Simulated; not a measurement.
# λ, α²F and ρ(T) of Al-Rh-Rh-Al stack of (100) layers, part 3 of 4

Aim: how strongly do electrons couple to phonons in Al-Rh-Rh-Al stack of (100) layers, and what resistivity does that give?

DFT PBEsol, scalar-relativistic, plane waves, PAW; PAW set soft_1.

So far. Step 5 (Lattice stability: q 2×2×1, k 6×6×1): Among the solved wavevectors the lowest mode, translations apart, is -9.7 cm⁻¹, imaginary. Step 6 (Phonons: q 2×2×1, k 8×8×1): Among the solved wavevectors the lowest mode, translations apart, is 52.2 cm⁻¹, so these are real on this k mesh.

## (7) Coupling and resistivity: q 2×2×1, k 8×8×1, scattering 12×12×1

Phonons, couplings and the Boltzmann equation in one run.

Input file input.yaml:

```yaml
crystal:
  lattice:
    - [3.0466293398, 0.0, 0.0]
    - [0.0, 3.0466293398, 0.0]
    - [0.0, 0.0, 35.199999824]
  atoms:
    - { symbol: Al, position: [0.0, 0.0, 0.1797889815] }
    - { symbol: Rh, position: [0.5, 0.5, 0.2098008549] }
    - { symbol: Rh, position: [0.0, 0.0, 0.2646309657] }
    - { symbol: Al, position: [0.5, 0.5, 0.2946428391] }
  periodic: [true, true, false]
kpoints:
  mp_grid: { grid: [8, 8, 1] }
hamiltonian:
  xc: pbesol
  pseudopotentials: { kind: paw, paw: { folder: soft_1 }, xc_functional: pbe }
scf:
  occupations: { method: methfessel_paxton, width: 0.2 }
output:
  eigenvalues: true
phonons:
  method: dfpt
  qmesh: [2, 2, 1]
  temperatures: { t_max: 1000, t_step: 50 }
  qpath:
    path: [[0.0, 0.0, 0.0], [0.0, 0.5, 0.0], [0.5, 0.5, 0.0], [0.0, 0.0, 0.0]]
    npoints: 10
  electrical_resistivity:
    mesh: [12, 12, 1]
    temperatures: [20.0, 50.0, 77.0, 100.0, 150.0, 200.0, 300.0, 400.0, 600.0, 800.0]
  superconductivity: { mesh: [12, 12, 1] }
```

Command:

```console
$ dft run input.yaml --threads 4 --pin off --max-ram 12288MiB --backend cpu --events-out ev --progress --plain --runs-dir out
```

Numbers of over 12 decimals in the logs are rounded to 6 here.

What it wrote:

```text
[...]
Crystal: 4 atoms, lattice volume = 326.725 Å³
Basis set: ecut = 420 eV, 6317 PW (Γ), exchange–correlation on 48×48×480 points (8 copies of the dense FFT grid, shifted against one another)
Bands: 24, of which v1, the nominal top of the filled ones, is band 20 counted from 1 (19 counted from 0)
Symmetry: 16 space group operations
k-points: 15 of 64 (irreducible under 8 space group operations)
[...]
SCF iter   1: F=—  HF=-13729.744244 eV  |F-HF|=—  |Δ(HF+E_count)|=         —  Δρ=3.06e-2  dr2=6.26e0  ethr=3.10e-3  ⟨swp⟩=13.5  Hψ=2915  notcnv=0
[...]
SCF iter  12: F=-13727.610155 eV  HF=-13727.610155 eV  |F-HF|=1.04e-10  |Δ(HF+E_count)|=  2.64e-10  S|Δr|=    0.00e0  Δρ=3.24e-8  dr2=2.74e-12  ethr=1.00e-12  ⟨swp⟩=26.7  Hψ=3988  notcnv=0
SCF 1 converged in 12 iterations: F = -13727.610155 eV  dr2 = 2.74e-12
[...]
Bands: 28, of which v1, the nominal top of the filled ones, is band 20 counted from 1 (19 counted from 0)
k-points: 15 of 64
SCF iter   1: F=—  HF=-13729.743837 eV  |F-HF|=—  |Δ(HF+E_count)|=         —  Δρ=3.06e-2  dr2=6.27e0  ethr=3.10e-3  ⟨swp⟩=15.2  Hψ=3665  notcnv=0
[...]
SCF iter  13: F=-13727.610155 eV  HF=-13727.610155 eV  |F-HF|=3.82e-11  |Δ(HF+E_count)|=  4.40e-10  S|Δr|=    0.00e0  Δρ=3.08e-8  dr2=1.91e-12  ethr=1.00e-12  ⟨swp⟩=4.1  Hψ=1108  notcnv=0
SCF 2 converged in 13 iterations: F = -13727.610155 eV  dr2 = 1.91e-12
[...]
SCF converged after 12 iterations
[...]
Free energy (F): -13727.610155 eV
[...]
Internal energy: -13727.605889 eV  (E = F + TS)
E sigma→0 (E₀):  -13727.609089 eV
Entropy (-TS):   -0.004266 eV (-1.066 meV/atom)
Fermi energy:    -3.255684 eV
[...]
--- Band table (eV; the first three rows and the last of 15) ---
  k-point 0: bands = [... 16 lower, -5.1156, -4.5820, -4.5820, -4.3998, -4.2546, -2.2645, -1.1525 (-1.1526°), 0.0411 (-0.0269°), ... 4 higher]
  k-point 1: bands = [... 16 lower, -5.4606, -5.0427, -4.6288, -4.3915, -3.8805, -2.1000, -0.8303 (-0.8303°), 0.2702 (0.2136°), ... 4 higher]
  k-point 2: bands = [... 16 lower, -5.8476, -5.4450, -4.9082, -4.2626, -3.5192, -1.8362, -0.6301 (-0.6301°), -0.4601 (-0.4601°), ... 4 higher]
  k-point 14: bands = [... 16 lower, -3.9885, -3.9885, -3.5750, -3.5750, -1.2172, -1.2172, 0.0735, 0.0735, ... 4 higher]
  ° read free of the cell's end (the report's vacuum.weakly_bound_levels)
[...]
ASR residual: 3.737e-5 → 0.000e0 eV/Å²; symmetrization residual: 4.260e-7 eV/Å²
[...]
ASR residual per site (eV/Å²): 9.32e-6 3.74e-5 3.68e-5 2.92e-6
[...]
--- Phonons (arbitrary-q DFPT): 3 irreducible q on the 2×2×1 mesh ---
[...]
interpolated dispersion: 31 rows × 12 modes
[...]
--- Electrical resistivity: potentials and phonons of a 2×2×1 supercell ---
  scattering by harmonic phonons alone, with no dipole-dipole term; scattering by other electrons, impurities, surfaces and spin disorder is left out, and so is spin–orbit coupling
  the resistivity is that of a variational response, whose dependence on the energy is improved iteratively
  tensors lie in the sheet's plane, the Hall coefficient along its normal; that, the resistivity and the plasma energy are of the whole cell, vacuum included; the cell is 35.200 Å high
  at the Fermi level of each mesh (of a tensor half of its trace):
           mesh   spin    states/(eV spin)  plasma energy (eV)         λ      λ_tr    ħω_log (meV)
        12×12×1                     1.0918              2.5428    0.6002    0.5427          10.222
          6×6×1                     1.4773              2.6666    0.6932    0.6582          10.793
          3×3×1                     1.0722              2.5238    0.7116    0.7347          11.577
  resistivity on the deck's mesh, µΩ·cm:
     T (K)       trace/2  mesh converged            xx            yy            zz    lowest order   relaxation time
     20.00     5.3110e-1              no     5.3110e-1     5.3110e-1      0.0000e0        1.0397e0         5.5242e-1
     50.00      9.1899e0              no      9.1899e0      9.1899e0      0.0000e0        1.0679e1          9.5931e0
     77.00      1.9149e1              no      1.9149e1      1.9149e1      0.0000e0        2.0803e1          2.0117e1
    100.00      2.7571e1              no      2.7571e1      2.7571e1      0.0000e0        2.9440e1          2.9041e1
    150.00      4.5585e1              no      4.5585e1      4.5585e1      0.0000e0        4.8136e1          4.8159e1
    200.00      6.3404e1              no      6.3404e1      6.3404e1      0.0000e0        6.6820e1          6.7070e1
    300.00      9.8913e1              no      9.8913e1      9.8913e1      0.0000e0        1.0439e2          1.0466e2
    400.00      1.3411e2              no      1.3411e2      1.3411e2      0.0000e0        1.4183e2          1.4184e2
    600.00      2.0316e2              no      2.0316e2      2.0316e2      0.0000e0        2.1551e2          2.1459e2
    800.00      2.7060e2              no      2.7060e2      2.7060e2      0.0000e0        2.8769e2          2.8540e2
  sheet resistance at 20 K: 1.509 Ω
  mean free path at 20 K (of a tensor half of its trace): 1348 nm by what each carries, 783 by the Fermi surface alone
  Hall coefficient in a weak field at 20 K (along the normal): 2.518e-9 m³/C (as a tensor it moves by 36.4 % between the two finest meshes); by each state's relaxation time: 2.567e-9 m³/C; by a constant relaxation time: 1.296e-9 m³/C
  sheet resistance at 50 K: 26.11 Ω
[...]
sheet resistance at 77 K: 54.40 Ω
[...]
sheet resistance at 100 K: 78.33 Ω
[...]
sheet resistance at 150 K: 129.5 Ω
[...]
sheet resistance at 200 K: 180.1 Ω
[...]
sheet resistance at 300 K: 281.0 Ω
[...]
sheet resistance at 400 K: 381.0 Ω
[...]
sheet resistance at 600 K: 577.2 Ω
[...]
sheet resistance at 800 K: 768.7 Ω
[...]
the resistivity times a path that all electrons share, by the Fermi surface of the deck's mesh alone (half of the trace): 4.157e-15 Ω·m²
  not converged in the mesh (λ; λ_tr; the resistivity at 20 K by 4.63 %; the resistivity at 50 K by 4.21 %; the resistivity at 77 K by 4.99 %; the resistivity at 100 K by 5.25 %; the resistivity at 150 K by 5.24 %; the resistivity at 200 K by 4.81 %; the resistivity at 300 K by 3.66 %; the resistivity at 400 K by 2.99 %; the resistivity at 600 K by 3.06 %; the resistivity at 800 K by 3.96 %): between neighbouring mes [...]
  vibrations of 4 cells: unjudged by the run; compare a larger repeat
  the changes of the potential over all sites missed a rigid shift's by 1.47 % (the site terms' by 0.03 %)
  between the force constants' wavevectors the phonons are obtained by Fourier interpolation alone: along a vector of fewer than three repeats the shortest translation of the supercell is 6.093 Å, and under 7.500 Å the phonon self-energy is left out by default: enlarge phonons.supercell (under dfpt, phonons.qmesh)
--- Superconductivity: potentials and phonons of a 2×2×1 supercell ---
           mesh         λ    ħω_log (meV)  μ* declared at (meV)
        12×12×1    0.6002          10.222               14.274
          6×6×1    0.6932          10.793               15.150
          3×3×1    0.7116          11.577               16.459
  λ by the species' shares of the modes' patterns: Al 0.1697, Rh 0.4305
  with the Fermi level up to 46.3 meV (the hardest mode) off, states and modes as they are: density of states 1.0555 to 1.1076 /eV of one spin and cell, λ 0.5891 to 0.6051
  transition temperature on the deck's mesh (K), isotropic and anisotropic, restricted to the Fermi surface (FSR) and over the full bandwidth (FBW), and the last with the density of states resolved in a narrower window:
        μ*   McMillan   Allen–Dynes      iso. FSR      iso. FBW    aniso. FSR    aniso. FBW  narrow window
      0.08      3.321         3.440         3.164         3.151         3.317         3.303          3.309
      0.10      2.716         2.804         2.534         2.531         2.687         2.683          2.684
      0.12      2.165         2.229         1.985         1.993         2.136         2.143          2.138
      0.13      1.912         1.966         1.740         1.753         1.889         1.901          1.893
      0.14      1.675         1.720         1.516         1.533         1.662         1.678          1.668
      0.16      1.248         1.279         1.124         1.149         1.262         1.286          1.271
      0.20      0.597         0.610         0.554         0.586         0.668         0.701          0.681
  isotope coefficients −∂ln Tc/∂ln M under μ* = 0.13, the force constants as they are, of the isotropic transitions restricted to the Fermi surface and over the full bandwidth: Al 0.094 and 0.092, Rh 0.292 and 0.289
  gaps at the Fermi level over the full bandwidth under μ* = 0.1, 0.671 K: 0.255 to 0.492 meV
[...]
not converged in the mesh (λ, the transition temperature): between neighbouring meshes, the two finest first, λ moves by 15.49 % and 2.67 % and the anisotropic transition temperature over the full bandwidth at μ* = 0.13 by 81.46 % and 6.57 %; converged means that the two finest part by at most 2.00 % and 5.00 %
  vibrations of 4 cells: unjudged by the run; compare a larger repeat
[...]
```

Wall time 6.3 min (4 threads of Arm Neoverse N1, shared host); peak memory 2.7 GiB; 24 min of CPU time.

This step gave:

```
cell height                          : 35.2 Å
sheet resistance 300K                : 281 Ω/square, mean in the plane
resistivity at 300 K                 : 98.91 μΩ cm, mean of the axes, of the whole cell with its vacuum
coupling constant λ                  : 0.6002
density of states at the Fermi level : 1.092 states/eV a spin and cell
log mean phonon energy ħω_log        : 10.22 meV
transport coupling constant λ_tr     : 0.5427, 0.5427, 0 (xx, yy, zz)
Drude plasma energy                  : 2.543, 2.543, 0 eV (xx, yy, zz), of the whole cell with its vacuum
second-moment phonon energy ħω₂      : 14.27 meV
```

The Eliashberg function α²F has structure finer than the step of the table below, so its rows give means over 1 meV, whole bins alone (the curve runs from 0.181 to 46.1 meV). Peaks (meV: height): α²F 8.1: 0.648, 10.3: 0.497, 19.7: 0.138, 34.9: 0.180, 45.8: 0.126; α²F tr 8.1: 0.660, 10.3: 0.453, 19.7: 0.144, 34.2: 0.081, 45.8: 0.101.

The Eliashberg function α²F by phonon energy; means over each step:

```csv
phonon energy (meV),α²F,α²F tr
1,5.3e-5,2.3e-5
2,5.3e-4,3.2e-4
3,0.00160,0.00102
4,0.00461,0.00291
5,0.0104,0.00668
6,0.0456,0.0403
7,0.324,0.279
8,0.552,0.527
9,0.435,0.388
10,0.391,0.358
11,0.187,0.181
12,0.0998,0.103
13,0.0806,0.0761
14,0.0804,0.0672
15,0.0760,0.0695
16,0.0587,0.0674
17,0.0573,0.0645
18,0.0535,0.0589
19,0.0707,0.0804
20,0.101,0.102
21,0.0632,0.0570
22,0.00741,0.00594
23,0,0
24,0,0
25,0,0
26,0,0
27,0,0
28,0,0
29,0,0
30,0,0
31,0.00978,0.00859
32,0.0557,0.0429
33,0.0579,0.0370
34,0.109,0.0680
35,0.142,0.0615
36,0.0280,0.00782
37,9.3e-4,9.6e-4
38,0.00610,0.00550
39,0.0186,0.0177
40,0.0562,0.0303
41,0.0293,0.0190
42,0.0266,0.0212
43,0.0354,0.0282
44,0.0620,0.0480
45,0.106,0.0817
```

By its own test the run is not converged in the mesh. λ = 0.600 and 281 Ω per square at 300 K. By the run's own test λ moves by 15 % between its two finest scattering meshes.

## (8) Resistivity: scattering mesh 16×16×1

The next rung changes the scattering mesh, which samples the Fermi surface.

input.yaml, as its differences from that of step 7:

```diff
@@ -28,4 +28,4 @@
   electrical_resistivity:
-    mesh: [12, 12, 1]
+    mesh: [16, 16, 1]
     temperatures: [20.0, 50.0, 77.0, 100.0, 150.0, 200.0, 300.0, 400.0, 600.0, 800.0]
-  superconductivity: { mesh: [12, 12, 1] }
+  superconductivity: { mesh: [16, 16, 1] }
```

What it wrote:

```text
[...]
Crystal: 4 atoms, lattice volume = 326.725 Å³
Basis set: ecut = 420 eV, 6317 PW (Γ), exchange–correlation on 48×48×480 points (8 copies of the dense FFT grid, shifted against one another)
Bands: 24, of which v1, the nominal top of the filled ones, is band 20 counted from 1 (19 counted from 0)
Symmetry: 16 space group operations
k-points: 15 of 64 (irreducible under 8 space group operations)
[...]
0.13      1.204         1.233         1.088         1.172         1.240         1.357          1.343
      0.14      1.019         1.042         0.918         0.996         1.064         1.170          1.153
      0.16      0.700         0.714         0.632         0.702         0.764         0.854          0.833
      0.20      0.264         0.269         0.256         0.311         0.352         0.418          0.395
[...]
vibrations of 4 cells: unjudged by the run; compare a larger repeat
[...]
[key lines of the parts left out:]
SCF converged after 12 iterations
Free energy (F): -13727.610155 eV
Fermi energy:    -3.255684 eV
```

The job ended after 6.5 min (4 threads; peak memory 2.9 GiB).

Numbers from this step:

- sheet resistance 300K: 287.6 Ω/square, mean in the plane
- resistivity at 300 K: 101.2 μΩ cm, mean of the axes, of the whole cell with its vacuum
- coupling constant λ: 0.5368
- density of states at the Fermi level: 0.9842 states/eV a spin and cell
- log mean phonon energy ħω_log: 10.11 meV
- transport coupling constant λ_tr: 0.4894, 0.4894, 0 (xx, yy, zz)
- Drude plasma energy: 2.466, 2.466, 0 eV (xx, yy, zz), of the whole cell with its vacuum
- second-moment phonon energy ħω₂: 14.18 meV

The Eliashberg function α²F has structure finer than the step of the table below, so its rows give means over 1 meV, whole bins alone (the curve runs from 0.181 to 46.1 meV). Peaks (meV: height): α²F 8.1: 0.557, 10.3: 0.476, 19.7: 0.129, 34.9: 0.174; α²F tr 8.1: 0.558, 10.3: 0.398, 19.7: 0.138, 31.6: 0.0771.

The Eliashberg function α²F by phonon energy; means over each step:

```csv
phonon energy (meV),α²F,α²F tr
1,1.4e-4,8.3e-5
2,5.8e-4,3.3e-4
3,0.00187,0.00109
4,0.00488,0.00276
5,0.0102,0.00632
6,0.0628,0.0565
7,0.299,0.262
8,0.480,0.458
9,0.377,0.371
10,0.355,0.306
11,0.156,0.153
12,0.0764,0.0792
13,0.0671,0.0612
14,0.0739,0.0578
15,0.0653,0.0598
16,0.0540,0.0601
17,0.0518,0.0569
18,0.0477,0.0498
19,0.0559,0.0622
20,0.0913,0.0937
21,0.0559,0.0503
22,0.00940,0.00650
23,0,0
24,0,0
25,0,0
26,0,0
27,0,0
28,0,0
29,0,0
30,0,0
31,0.00986,0.00829
32,0.0508,0.0406
33,0.0474,0.0348
34,0.0936,0.0617
35,0.129,0.0544
36,0.0244,0.00693
37,0.00115,0.00113
38,0.00645,0.00512
39,0.0157,0.0157
40,0.0454,0.0268
41,0.0271,0.0177
42,0.0236,0.0193
43,0.0319,0.0256
44,0.0545,0.0429
45,0.0874,0.0698
```

By its own test the run is not converged in the mesh. λ = 0.537 and 288 Ω per square at 300 K, against 0.600 and 281 in the run with q 2×2×1, k 8×8×1, scattering 12×12×1 (-10.6 % and +2.3 %). The run's own test puts 14 % between its two finest meshes on the component of the resistivity at 300 K that moves most, more than that change. By the run's own test λ moves by 19 % between its two finest scattering meshes.

[end of part 3 of 4]

[Logs are printed without paths, hosts, clocks, repeated set-up lines and the standing remarks that a program may print on its own settings, such as how far it seeks lower states.]

[Hosts, paths, dates, database ids (printed as entryN), source tags and the programs' standing remarks are cut or masked in the printed files.]
